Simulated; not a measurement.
# The 3-layer silicene (AB) between two gates, part 2 of 3

How do the bands of the 3-layer silicene (AB) follow a displacement field between two gates?

Plane-wave DFT, PBE-D3(BJ), built-in PAW (the session's first sound run).

So far. Step 2 (Relaxation): The lattice constant a goes from 3.870 to 3.822 Å.

**3. Gated layer, displacement field 0**

The slab is cut off from its images along the normal. Two sheets of opposite charge stand for the gates, so the stack stays neutral in a displacement field; barriers ahead of the sheets keep electrons from leaking to them. The uncharged case sets the zero.

The cell differs from the one that the last finished run ended in (c 45.650 → 44.267 Å).

Input file input.yaml:

```yaml
crystal:
  lattice:
    - [3.8217601887, 0.0, 0.0]
    - [-1.9108800943, 3.3097414106, 0.0]
    - [0.0, 0.0, 44.2669094951]
  atoms:
    - { symbol: Si, position: [0.6666666667, 0.3333333333, 0.4213079298] }
    - { symbol: Si, position: [0.3333333333, 0.6666666667, 0.4358777732] }
    - { symbol: Si, position: [0.0, 0.0, 0.4909910359] }
    - { symbol: Si, position: [0.6666666667, 0.3333333333, 0.5085670216] }
    - { symbol: Si, position: [0.6666666667, 0.3333333333, 0.5630673292] }
    - { symbol: Si, position: [0.3333333333, 0.6666666667, 0.5786920702] }
  periodic: [true, true, false]
  symmetry: { detect: true }
kpoints:
  mp_grid: { grid: [42, 42, 1] }
  band_path:
    path: [[0, 0, 0], [0.5, 0, 0], [0.33333333, 0.33333333, 0], [0, 0, 0]]
    npoints: 16
hamiltonian:
  xc: pbe
  dispersion: d3bj
scf:
  occupations: { method: fermi_dirac, width: 0.05 }
  convergence: { dr2_threshold: 1.0e-10 }
output:
  forces: true
  eigenvalues: true
  dos: { projected: true, e_range: [-3, 3], de: 0.01 }
  write_potential: true
  write_density: true
  volumetric_format: npy
  elf: true
external_charges:
  - { charge: 0, barrier: 10, axis: 3, height: 28.117, sigma: 0.25 }
  - { charge: 0, barrier: 10, axis: 3, height: 16.15, sigma: 0.25 }
```

Started as:

```
> dft run input.yaml --threads 4 --pin off --max-ram 6144MiB --backend cpu --events-out ev --progress --plain --runs-dir out
```

Numbers of over 12 decimals in the logs are rounded to 6 here.

What it wrote:

```text
[...]
Crystal: 6 atoms, lattice volume = 559.934 Å³
Basis set: ecut = 420 eV, 10935 PW (Γ), exchange–correlation on 54×54×600 points (8 copies of the dense FFT grid, shifted against one another)
Bands: 18, of which v1, the nominal top of the filled ones, is band 12 counted from 1 (11 counted from 0)
Symmetry: 6 space group operations
[...]
k-points: 169 of 1764 (time reversal used)
[...]
SCF iter   1: F=—  HF=-3813.479290 eV  |F-HF|=—  |Δ(HF+E_count)|=         —  Δρ=2.47e-3  dr2=5.71e-1  ethr=1.77e-3  ⟨swp⟩=14.9  Hψ=34594  notcnv=0
[...]
SCF iter  11: F=-3813.446995 eV  HF=-3813.446995 eV  |F-HF|=7.91e-11  |Δ(HF+E_count)|=   1.02e-9  Δρ=1.63e-8  dr2=2.24e-12  ethr=1.00e-12  ⟨swp⟩=17.1  Hψ=28574  notcnv=0
[...]
SCF 1 converged in 11 iterations: F = -3813.446995 eV  dr2 = 2.24e-12
[...]
NSCF: frozen V_eff on 49 k-points
WARN: The output density's exchange-correlation potential varies sharply where the density is thin. Do not read a vacuum level from v_tot or v_xc, or from such a field of the output density. On a cell that repeats whose density bears no net charge and no dipole along the vacuum's axis use v_es (v_loc + v_h of the components); under efield.dipole_correction with no amplitude use v_es + v_field, which holds any externa [...]
SCF converged after 11 iterations
Free energy (F): -3813.446995 eV
[...]
Internal energy: -3813.427401 eV  (E = F + TS)
E sigma→0 (E₀):  -3813.437198 eV
Entropy (-TS):   -0.019594 eV (-3.266 meV/atom)
Fermi energy:    -4.266377 eV
[...]
--- Forces (eV/Å), atoms and charges each counted from 1 ---
  atom   1  Si    -0.00000000     0.00000000     0.17248432
  atom   2  Si     0.00000000    -0.00000000     0.03911273
  atom   3  Si     0.00000000     0.00000000    -0.00447425
  atom   4  Si     0.00000000    -0.00000000     0.00847397
  atom   5  Si    -0.00000000     0.00000000    -0.03194858
  atom   6  Si    -0.00000000    -0.00000000    -0.18991504
  external charge   1     0.00000000     0.00000000     0.21129245
  external charge   2     0.00000000     0.00000000    -0.20502568
  max |Σ_I F_I| component, the external charges' with the atoms': 7.50e-8 eV/Å
--- Band table (eV; the first three rows and the last of 169) ---
  k-point 0: bands = [... 8 lower, -5.1045, -5.0108, -4.6316, -4.6316, -2.8383, -2.0859, -1.7615, -1.5224, ... 2 higher]
  k-point 1: bands = [... 8 lower, -5.1154, -5.0038, -4.6726, -4.6383, -2.8160, -2.0432, -1.7297, -1.5420, ... 2 higher]
  k-point 2: bands = [... 8 lower, -5.1496, -5.0501, -4.7561, -4.6595, -2.7714, -1.9463, -1.6710, -1.5410, ... 2 higher]
  k-point 168: bands = [... 8 lower, -8.3535, -6.7827, -4.9594, -4.7217, -4.3841, -4.0383, -0.8038, -0.7303, ... 2 higher]
```

It took 82 s on 4 threads of Arm Neoverse V1, shared host; peak memory 1.9 GiB.

Reading the cycles: dr2 is the Hartree energy of the density residual (eV), the measure of convergence; HF is the Harris–Foulkes estimate of the energy, which meets the free energy F at convergence.

Numbers from this step:

- energy at zero smearing: -3813.4372 eV
- potential beyond the upper barrier and gate, less the barrier, from the Fermi level: 4.301 eV

Running mean over a fixed 2.5 Å (it still follows the layers) of the planar mean; beyond a gate it holds the 10 eV model barrier. Table of electron's electrostatic potential energy less the Fermi level by z:

z (Å), electron's electrostatic potential energy less the Fermi level (eV) and a bar from the least value:
```
        4       14.2 ##############################
        6       14.2 ##############################
        8       14.2 ##############################
       10       14.2 ##############################
       12       14.2 ##############################
       14       14.2 ##############################
       16        9.7 #######################
       18       -3.5 ####
       20       -4.3 ###
       22       -6.5 
       24       -3.5 ####
       26       -4.7 ###
       28        8.6 ######################
       30       14.3 ##############################
       32       14.3 ##############################
       34       14.3 ##############################
       36       14.3 ##############################
       38       14.3 ##############################
       40       14.3 ##############################
```

The density of states has structure finer than the step of the table below, so its rows give means over 0.2 eV, whole bins alone (the curve runs from -3 to 1.99 eV). Peaks (eV: height): -2.68: 4.49, -2.52: 9.86, -1.54: 4.87, -0.52: 3.65, -0.49: 4.13, 0.44: 4.50, 1.06: 3.92.

Table of density of states by energy, zero at the Fermi level; means over each step:

```csv
energy (eV),density of states (states/eV a cell)
-2.8,3.87
-2.6,4.52
-2.4,3.75
-2.2,3.14
-2.0,2.82
-1.8,3.12
-1.6,3.81
-1.4,3.30
-1.2,2.94
-1.0,2.70
-0.8,2.00
-0.6,1.79
-0.4,3.09
-0.2,2.55
0.0,2.34
0.2,2.35
0.4,3.41
0.6,1.38
0.8,2.06
1.0,2.60
1.2,1.72
1.4,2.06
1.6,1.66
1.8,1.43
```

Projected DOS per atom over height of the atomic layer and energy from the Fermi level. Layers: Si Si Si Si Si Si from below.

Values in states/eV, 22 rows by 6 columns, each cell a mean:
```
0.29 0.26 0.10 0.16 0.21 0.21
0.33 0.27 0.10 0.15 0.22 0.23
0.47 0.31 0.33 0.20 0.26 0.41
0.55 0.36 0.30 0.19 0.07 0.18
0.83 0.46 0.47 0.28 0.08 0.23
0.56 0.29 0.36 0.21 0.07 0.25
0.46 0.21 0.57 0.20 0.09 0.51
0.52 0.27 0.69 0.23 0.11 1.20
0.29 0.16 0.44 0.20 0.09 1.05
0.42 0.15 0.51 0.34 0.10 0.93
0.54 0.20 0.67 0.40 0.17 0.91
0.35 0.19 0.39 0.23 0.12 0.42
0.41 0.40 0.42 0.26 0.18 0.42
0.54 0.67 0.51 0.38 0.34 0.43
0.47 0.62 0.58 0.41 0.41 0.40
0.63 0.70 0.79 0.56 0.56 0.54
0.60 0.57 0.49 0.47 0.52 0.46
0.56 0.56 0.36 0.37 0.52 0.47
0.57 0.59 0.36 0.36 0.63 0.58
0.74 0.81 0.50 0.56 0.82 0.76
0.54 0.56 0.61 0.84 0.79 0.55
0.46 0.47 0.52 0.76 0.71 0.49
```
Columns: height of the atomic layer (Å) from 18.6 to 25.6 (not evenly spaced); rows upwards: energy from the Fermi level (eV) from -2.98 to 1.97.

The electronic bands at the labelled points (eV, zero at the Fermi level):

```csv
point,band 9,band 10,band 11,band 12,band 13,band 14,band 15,band 16
Γ,-0.84,-0.74,-0.37,-0.37,1.43,2.18,2.50,2.74
halfway,-2.06,-1.71,-1.07,-0.19,0.53,1.45,2.15,2.52
M,-2.29,-1.61,-1.60,-1.16,-0.06,0.67,1.35,2.04
halfway,-2.97,-2.75,-1.24,-0.72,0.18,0.94,2.86,3.05
K,-4.09,-2.52,-0.69,-0.46,-0.12,0.23,3.46,3.54
halfway,-2.55,-2.29,-1.94,0.02,0.77,1.86,3.23,3.50
Γ,-0.84,-0.74,-0.37,-0.37,1.43,2.18,2.50,2.74
```

Force by atom:

```csv
atom,x (eV/Å),y (eV/Å),z (eV/Å),size
Si1,0.000,0.000,0.172,0.172
Si2,0.000,0.000,0.039,0.039
Si3,0.000,0.000,-0.004,0.004
Si4,0.000,0.000,0.008,0.008
Si5,0.000,0.000,-0.032,0.032
Si6,0.000,0.000,-0.190,0.190
```

ELF in the ca plane at fractional y = 0.333, with atoms of Si within 0.2 Å of it. It is the smooth field of the valence electrons, not physical close to the nuclei.

Ten even steps from '0' (0.00) to '9' (0.89), each cell a mean:
```
00000135788998631247998755578998642100000000
00000257997677531136875688865677521000000000
00000368985424420025434599953345410000000000
00001368985424420024334599953335310000000000
00000258997566531136764688865677421000000000
00000136788998631147998765678998632100000000
00000012467888642357887532357887653210000000
00000001134566643456664210135666665310000000
00000000124566643456664210124666665310000000
00000012457787642357887522257887654210000000
```
Columns run along c (16.0 Å, from fractional 0.33 to 0.69 of the cell), rows up along a (3.8 Å). Atoms in or near the plane, at fractional coordinates: Si at (0.42, 0.67), Si at (0.51, 0.67), Si at (0.56, 0.67).

Electrostatic potential energy in the ca plane at fractional y = 0.333, with atoms of Si within 0.2 Å of it. With pseudopotentials it is smooth inside the atoms' cores, unlike the true potential.

Values in eV, 6 rows by 16 columns, each cell a mean:
```
 10   7  -1 -10 -18  -3  -2 -13 -15  -6 -20  -6   0   3  10  10
 10   7  -2 -30 -49  -6  -3 -36 -43 -17 -54 -15  -1   3  10  10
 10   7  -1 -25 -43  -5  -2 -31 -38 -14 -48 -12   0   3  10  10
 10   7   0  -5 -10  -3  -2  -8  -8  -4 -10  -5  -1   3  10  10
 10   7   0  -2  -6  -4  -4  -6  -2  -1  -5  -6  -1   3  10  10
 10   7   0  -2  -6  -4  -3  -6  -3  -1  -5  -5  -1   3  10  10
```
Columns run along c (16.0 Å, from fractional 0.33 to 0.69 of the cell; values clipped at the 3rd and 97th percentile), rows up along a (3.8 Å). Atoms in or near the plane, at fractional coordinates: Si at (0.42, 0.67), Si at (0.51, 0.67), Si at (0.56, 0.67).

Valence density in the ca plane at fractional y = 0.333, with atoms of Si within 0.2 Å of it. It is the smooth field of the valence electrons, not physical close to the nuclei.

Values in e/Å³, 6 rows by 16 columns, each cell a mean:
```
0.00 0.00 0.03 0.23 0.39 0.16 0.11 0.36 0.30 0.23 0.38 0.24 0.03 0.00 0.00 0.00
0.00 0.00 0.05 0.27 0.22 0.15 0.09 0.26 0.29 0.43 0.20 0.23 0.03 0.00 0.00 0.00
0.00 0.00 0.05 0.28 0.30 0.15 0.09 0.31 0.32 0.38 0.28 0.24 0.03 0.00 0.00 0.00
0.00 0.00 0.02 0.19 0.36 0.16 0.12 0.33 0.25 0.17 0.34 0.23 0.04 0.00 0.00 0.00
0.00 0.00 0.01 0.09 0.23 0.17 0.14 0.24 0.12 0.07 0.20 0.20 0.05 0.00 0.00 0.00
0.00 0.00 0.01 0.10 0.26 0.16 0.14 0.26 0.14 0.08 0.22 0.21 0.05 0.00 0.00 0.00
```
Columns run along c (16.0 Å, from fractional 0.33 to 0.69 of the cell), rows up along a (3.8 Å). Atoms in or near the plane, at fractional coordinates: Si at (0.42, 0.67), Si at (0.51, 0.67), Si at (0.56, 0.67).

There is no gap.

**4. Gated layer, displacement field 1.81 V/nm**

Changes to input.yaml since step 3:

```diff
@@ -28,3 +28,2 @@
   eigenvalues: true
-  dos: { projected: true, e_range: [-3, 3], de: 0.01 }
   write_potential: true
@@ -32,5 +31,6 @@
   volumetric_format: npy
-  elf: true
 external_charges:
   - { charge: 0, barrier: 10, axis: 3, height: 28.117, sigma: 0.25 }
+  - { charge: -0.012649, axis: 3, height: 29.617, sigma: 0.33 }
   - { charge: 0, barrier: 10, axis: 3, height: 16.15, sigma: 0.25 }
+  - { charge: 0.012649, axis: 3, height: 14.65, sigma: 0.33 }
```

What it wrote:

```text
[...]
Crystal: 6 atoms, lattice volume = 559.934 Å³
Basis set: ecut = 420 eV, 10935 PW (Γ), exchange–correlation on 54×54×600 points (8 copies of the dense FFT grid, shifted against one another)
Bands: 18, of which v1, the nominal top of the filled ones, is band 12 counted from 1 (11 counted from 0)
Symmetry: 6 space group operations
[...]
k-points: 169 of 1764 (time reversal used)
[...]
SCF iter   1: F=—  HF=-3814.223834 eV  |F-HF|=—  |Δ(HF+E_count)|=         —  Δρ=2.02e-2  dr2=3.28e0  ethr=3.10e-3  ⟨swp⟩=14.9  Hψ=35312  notcnv=0
[...]
SCF iter  12: F=-3813.440262 eV  HF=-3813.440262 eV  |F-HF|=4.04e-10  |Δ(HF+E_count)|=   1.05e-9  Δρ=2.11e-8  dr2=6.92e-12  ethr=1.00e-12  ⟨swp⟩=19.0  Hψ=30301  notcnv=0
[...]
SCF 1 converged in 12 iterations: F = -3813.440262 eV  dr2 = 6.92e-12
[...]
SCF converged after 12 iterations
Free energy (F): -3813.440262 eV
[...]
Internal energy: -3813.420791 eV  (E = F + TS)
E sigma→0 (E₀):  -3813.430527 eV
Entropy (-TS):   -0.019471 eV (-3.245 meV/atom)
Fermi energy:    -4.258923 eV
[...]
--- Forces (eV/Å), atoms and charges each counted from 1 ---
  atom   1  Si    -0.00000000     0.00000000     0.17417154
  atom   2  Si     0.00000000    -0.00000000     0.04485220
  atom   3  Si    -0.00000000     0.00000000    -0.00447141
  atom   4  Si    -0.00000000    -0.00000000     0.00983853
  atom   5  Si     0.00000000     0.00000000    -0.01775773
  atom   6  Si     0.00000000    -0.00000000    -0.19270635
  external charge   1     0.00000000     0.00000000     0.20117162
  external charge   2     0.00000000     0.00000000    -0.00114742
  external charge   3     0.00000000     0.00000000    -0.21509254
  external charge   4     0.00000000     0.00000000     0.00114102
  max |Σ_I F_I| component, the external charges' with the atoms': 5.38e-7 eV/Å
--- Band table (eV; the first three rows and the last of 169) ---
  k-point 0: bands = [... 8 lower, -5.1024, -5.0039, -4.6285, -4.6285, -2.8369, -2.0839, -1.7570, -1.5193, ... 2 higher]
  k-point 1: bands = [... 8 lower, -5.1134, -4.9982, -4.6692, -4.6352, -2.8144, -2.0409, -1.7254, -1.5396, ... 2 higher]
  k-point 2: bands = [... 8 lower, -5.1478, -5.0459, -4.7517, -4.6564, -2.7694, -1.9436, -1.6676, -1.5392, ... 2 higher]
  k-point 168: bands = [... 8 lower, -8.3521, -6.7789, -4.9566, -4.7171, -4.3954, -4.0315, -0.7948, -0.7214, ... 2 higher]
```

Run time: 86 s. Hardware: 4 threads; peak memory 1.8 GiB; 5.6 min of CPU time.

This step gave:

| Property | Result |
| --- | --- |
| energy at zero smearing | -3813.4305 eV |
| potential beyond the upper barrier and gate, less the barrier, from the Fermi level | 4.790 eV |

The electronic bands at the labelled points (eV, zero at the Fermi level):

```csv
point,band 9,band 10,band 11,band 12,band 13,band 14,band 15,band 16
Γ,-0.84,-0.74,-0.37,-0.37,1.42,2.17,2.50,2.74
halfway,-2.06,-1.72,-1.07,-0.19,0.53,1.44,2.14,2.51
M,-2.30,-1.61,-1.60,-1.18,-0.07,0.67,1.34,2.04
halfway,-2.98,-2.76,-1.24,-0.73,0.18,0.93,2.85,3.05
K,-4.09,-2.52,-0.70,-0.46,-0.14,0.23,3.46,3.54
halfway,-2.55,-2.30,-1.94,0.02,0.76,1.85,3.23,3.49
Γ,-0.84,-0.74,-0.37,-0.37,1.42,2.17,2.50,2.74
```

Force by atom:

```csv
atom,x (eV/Å),y (eV/Å),z (eV/Å),size
Si1,0.000,0.000,0.174,0.174
Si2,0.000,0.000,0.045,0.045
Si3,0.000,0.000,-0.004,0.004
Si4,0.000,0.000,0.010,0.010
Si5,0.000,0.000,-0.018,0.018
Si6,0.000,0.000,-0.193,0.193
```

There is no gap.

Of the bands kept, 2 cross the Fermi level on this path.

**5. Gated layer, displacement field -1.81 V/nm**

Changes to input.yaml since step 4:

```diff
@@ -33,4 +33,4 @@
   - { charge: 0, barrier: 10, axis: 3, height: 28.117, sigma: 0.25 }
-  - { charge: -0.012649, axis: 3, height: 29.617, sigma: 0.33 }
+  - { charge: 0.012649, axis: 3, height: 29.617, sigma: 0.33 }
   - { charge: 0, barrier: 10, axis: 3, height: 16.15, sigma: 0.25 }
-  - { charge: 0.012649, axis: 3, height: 14.65, sigma: 0.33 }
+  - { charge: -0.012649, axis: 3, height: 14.65, sigma: 0.33 }
```

What it wrote:

```text
[...]
Crystal: 6 atoms, lattice volume = 559.934 Å³
Basis set: ecut = 420 eV, 10935 PW (Γ), exchange–correlation on 54×54×600 points (8 copies of the dense FFT grid, shifted against one another)
Bands: 18, of which v1, the nominal top of the filled ones, is band 12 counted from 1 (11 counted from 0)
Symmetry: 6 space group operations
[...]
k-points: 169 of 1764 (time reversal used)
[...]
--- Band table (eV; the first three rows and the last of 169) ---
  k-point 0: bands = [... 8 lower, -5.1092, -5.0205, -4.6371, -4.6371, -2.8424, -2.0906, -1.7686, -1.5279, ... 2 higher]
  k-point 1: bands = [... 8 lower, -5.1199, -5.0120, -4.6784, -4.6438, -2.8201, -2.0482, -1.7366, -1.5470, ... 2 higher]
  k-point 2: bands = [... 8 lower, -5.1538, -5.0567, -4.7630, -4.6651, -2.7761, -1.9517, -1.6769, -1.5453, ... 2 higher]
  k-point 168: bands = [... 8 lower, -8.3574, -6.7890, -4.9648, -4.7288, -4.3754, -4.0474, -0.8155, -0.7421, ... 2 higher]
[key lines of the parts left out:]
SCF converged after 12 iterations
Free energy (F): -3813.442017 eV
Fermi energy:    -4.276393 eV
```

Elapsed: 86 s, on 4 threads; peak memory 1.8 GiB; 5.6 min of CPU time.

The electronic bands at the labelled points (eV, zero at the Fermi level):

```csv
point,band 9,band 10,band 11,band 12,band 13,band 14,band 15,band 16
Γ,-0.83,-0.74,-0.36,-0.36,1.43,2.19,2.51,2.75
halfway,-2.05,-1.71,-1.06,-0.19,0.53,1.46,2.15,2.53
M,-2.28,-1.60,-1.60,-1.15,-0.06,0.68,1.35,2.05
halfway,-2.97,-2.75,-1.23,-0.71,0.18,0.95,2.87,3.04
K,-4.08,-2.51,-0.69,-0.45,-0.10,0.23,3.46,3.53
halfway,-2.55,-2.28,-1.93,0.02,0.77,1.88,3.23,3.50
Γ,-0.83,-0.74,-0.36,-0.36,1.43,2.19,2.51,2.75
```

There is no gap.

Of the bands kept, 2 cross the Fermi level on this path.

**6. Gated layer, displacement field 3.62 V/nm**

Changes to input.yaml since step 5:

```diff
@@ -33,4 +33,4 @@
   - { charge: 0, barrier: 10, axis: 3, height: 28.117, sigma: 0.25 }
-  - { charge: 0.012649, axis: 3, height: 29.617, sigma: 0.33 }
+  - { charge: -0.025298, axis: 3, height: 29.617, sigma: 0.33 }
   - { charge: 0, barrier: 10, axis: 3, height: 16.15, sigma: 0.25 }
-  - { charge: -0.012649, axis: 3, height: 14.65, sigma: 0.33 }
+  - { charge: 0.025298, axis: 3, height: 14.65, sigma: 0.33 }
```

What it wrote:

```text
[...]
Crystal: 6 atoms, lattice volume = 559.934 Å³
Basis set: ecut = 420 eV, 10935 PW (Γ), exchange–correlation on 54×54×600 points (8 copies of the dense FFT grid, shifted against one another)
Bands: 18, of which v1, the nominal top of the filled ones, is band 12 counted from 1 (11 counted from 0)
Symmetry: 6 space group operations
[...]
k-points: 169 of 1764 (time reversal used)
[...]
--- Band table (eV; the first three rows and the last of 169) ---
  k-point 0: bands = [... 8 lower, -5.1029, -4.9998, -4.6280, -4.6280, -2.8382, -2.0846, -1.7551, -1.5188, ... 2 higher]
  k-point 1: bands = [... 8 lower, -5.1140, -4.9953, -4.6684, -4.6347, -2.8155, -2.0414, -1.7236, -1.5397, ... 2 higher]
  k-point 2: bands = [... 8 lower, -5.1487, -5.0444, -4.7499, -4.6558, -2.7701, -1.9435, -1.6668, -1.5401, ... 2 higher]
  k-point 168: bands = [... 8 lower, -8.3532, -6.7776, -4.9564, -4.7150, -4.4092, -4.0271, -0.7885, -0.7156, ... 2 higher]
[key lines of the parts left out:]
SCF converged after 11 iterations
Free energy (F): -3813.421818 eV
Fermi energy:    -4.254071 eV
```

Elapsed: 84 s, on 4 threads; peak memory 1.8 GiB; 5.5 min of CPU time.

The electronic bands at the labelled points (eV, zero at the Fermi level):

```csv
point,band 9,band 10,band 11,band 12,band 13,band 14,band 15,band 16
Γ,-0.85,-0.75,-0.37,-0.37,1.42,2.17,2.50,2.74
halfway,-2.07,-1.72,-1.07,-0.20,0.53,1.43,2.13,2.51
M,-2.30,-1.62,-1.61,-1.19,-0.07,0.66,1.33,2.03
halfway,-2.98,-2.76,-1.25,-0.75,0.18,0.91,2.85,3.05
K,-4.10,-2.52,-0.70,-0.46,-0.16,0.23,3.47,3.54
halfway,-2.56,-2.30,-1.95,0.02,0.76,1.84,3.22,3.49
Γ,-0.85,-0.75,-0.37,-0.37,1.42,2.17,2.50,2.74
```

There is no gap.

Of the bands kept, 2 cross the Fermi level on this path.

[end of part 2 of 3]

[Logs are printed without paths, hosts, clocks, repeated set-up lines and the standing remarks that a program may print on its own settings, such as how far it seeks lower states.]

[Hosts, paths, dates, database ids (printed as entryN), source tags and the programs' standing remarks are cut or masked in the printed files.]

[Maps of the electrostatic potential energy from the program leave out the sawtooth potential of an applied field or a dipole correction, so their vacuum need not be flat; planar profiles and work functions include it.]
